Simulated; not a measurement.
## TiSeS monolayer, Janus: optical mode 6 A1 to A' against strain, fitted and tested on a withheld row

System: TiSeS monolayer, Janus, 1 Ti, 1 S and 1 Se in the cell.

Method: DFT PBEsol, scalar-relativistic, plane waves, PAW; PAW set soft_1. Settings shared by all rows: cutoff 420 eV. The width is clamped, so the contraction across the strain that a free sheet shows is left out. These are harmonic frequencies at zero temperature: anharmonic shifts, linewidths and thermal expansion are left out. The starting cell was built on a prototype and not taken from a measurement. The PAW files were made for PBE; the program adapts parts of them to the functional of the run, but their partial waves stay those of PBE, an approximation that was not tested in this session. Only the zone centre was solved, so an instability at another wavevector cannot show here.

Optical modes are counted from below at rest and tracked from member to member by their patterns, and modes that stay within 0.3 cm⁻¹ of each other stand once; the cell is clamped and the atoms are relaxed; all runs use 15×15×1 k points and Methfessel-Paxton smearing of 0.2 eV.

Results; the value marked ? is withheld:

| strain (%) | optical mode 6 A1 to A' (cm⁻¹) |
| --- | --- |
| -3 | 384.42 |
| -2 | 379.94 |
| -1 | 375.41 |
| 0 | ? |
| 1 | 366.40 |
| 2 | 362.04 |
| 3 | 357.86 |
| 4 | 353.82 |
| 5 | 349.82 |

Choose a law, fit it, and give the withheld optical mode 6 A1 to A' (strain = 0 %).

**Law.** A mode that keeps its pattern shifts smoothly with strain, linearly at first; a cubic holds the slope and its change. In symbols, ω = c0 + c1 x + c2 x² + c3 x³, x in %, with optical mode 6 A1 to A' in cm⁻¹.

**Fit.** Least squares on 8 rows gives c0 = 370.88, c1 = -4.4798, c2 = 0.029089 and c3 = 0.0051792.

| strain (%) | computed | fit | computed − fit |
| --- | --- | --- | --- |
| -3 | 384.42 | 384.441 | -0.021 |
| -2 | 379.94 | 379.915 | 0.025 |
| -1 | 375.41 | 375.384 | 0.026 |
| 1 | 366.40 | 366.434 | -0.034 |
| 2 | 362.04 | 362.078 | -0.038 |
| 3 | 357.86 | 357.842 | 0.018 |
| 4 | 353.82 | 353.758 | 0.062 |
| 5 | 349.82 | 349.856 | -0.036 |

At zero strain the mode shifts by -4.48 cm⁻¹, or -1.21 %, for each percent of strain.

**Prediction.** At strain = 0 % the law predicts 370.880 cm⁻¹. The computed value is 370.87 cm⁻¹, 0.010 below the prediction (under 0.1 % of it). The row lies between fitted rows, so this is an interpolation. The miss is smaller than the rms residual of the fit, 0.035.

Wall times in the study that this comes from, which may hold more runs than are used here (PBEsol, TiSeS, 3 atoms, cutoff 420 eV), all on 8 threads of Intel Xeon Platinum 8581C at 2.10GHz (Emerald Rapids), shared host:

| run | k-mesh | runs | wall time |
| --- | --- | --- | --- |
| cell relaxation | 6×6×1 | 1 | 5.2 s |
| cell relaxation | 15×15×1 | 2 | 8.9 to 11 s each |
| DFPT phonons | 15×15×1 | 9 | 36 to 52 s each |
| relaxation of atoms | 15×15×1 | 8 | 18 to 22 s each |

[Hosts, paths, dates, database ids (printed as entryN), source tags and the programs' standing remarks are cut or masked in the printed files.]
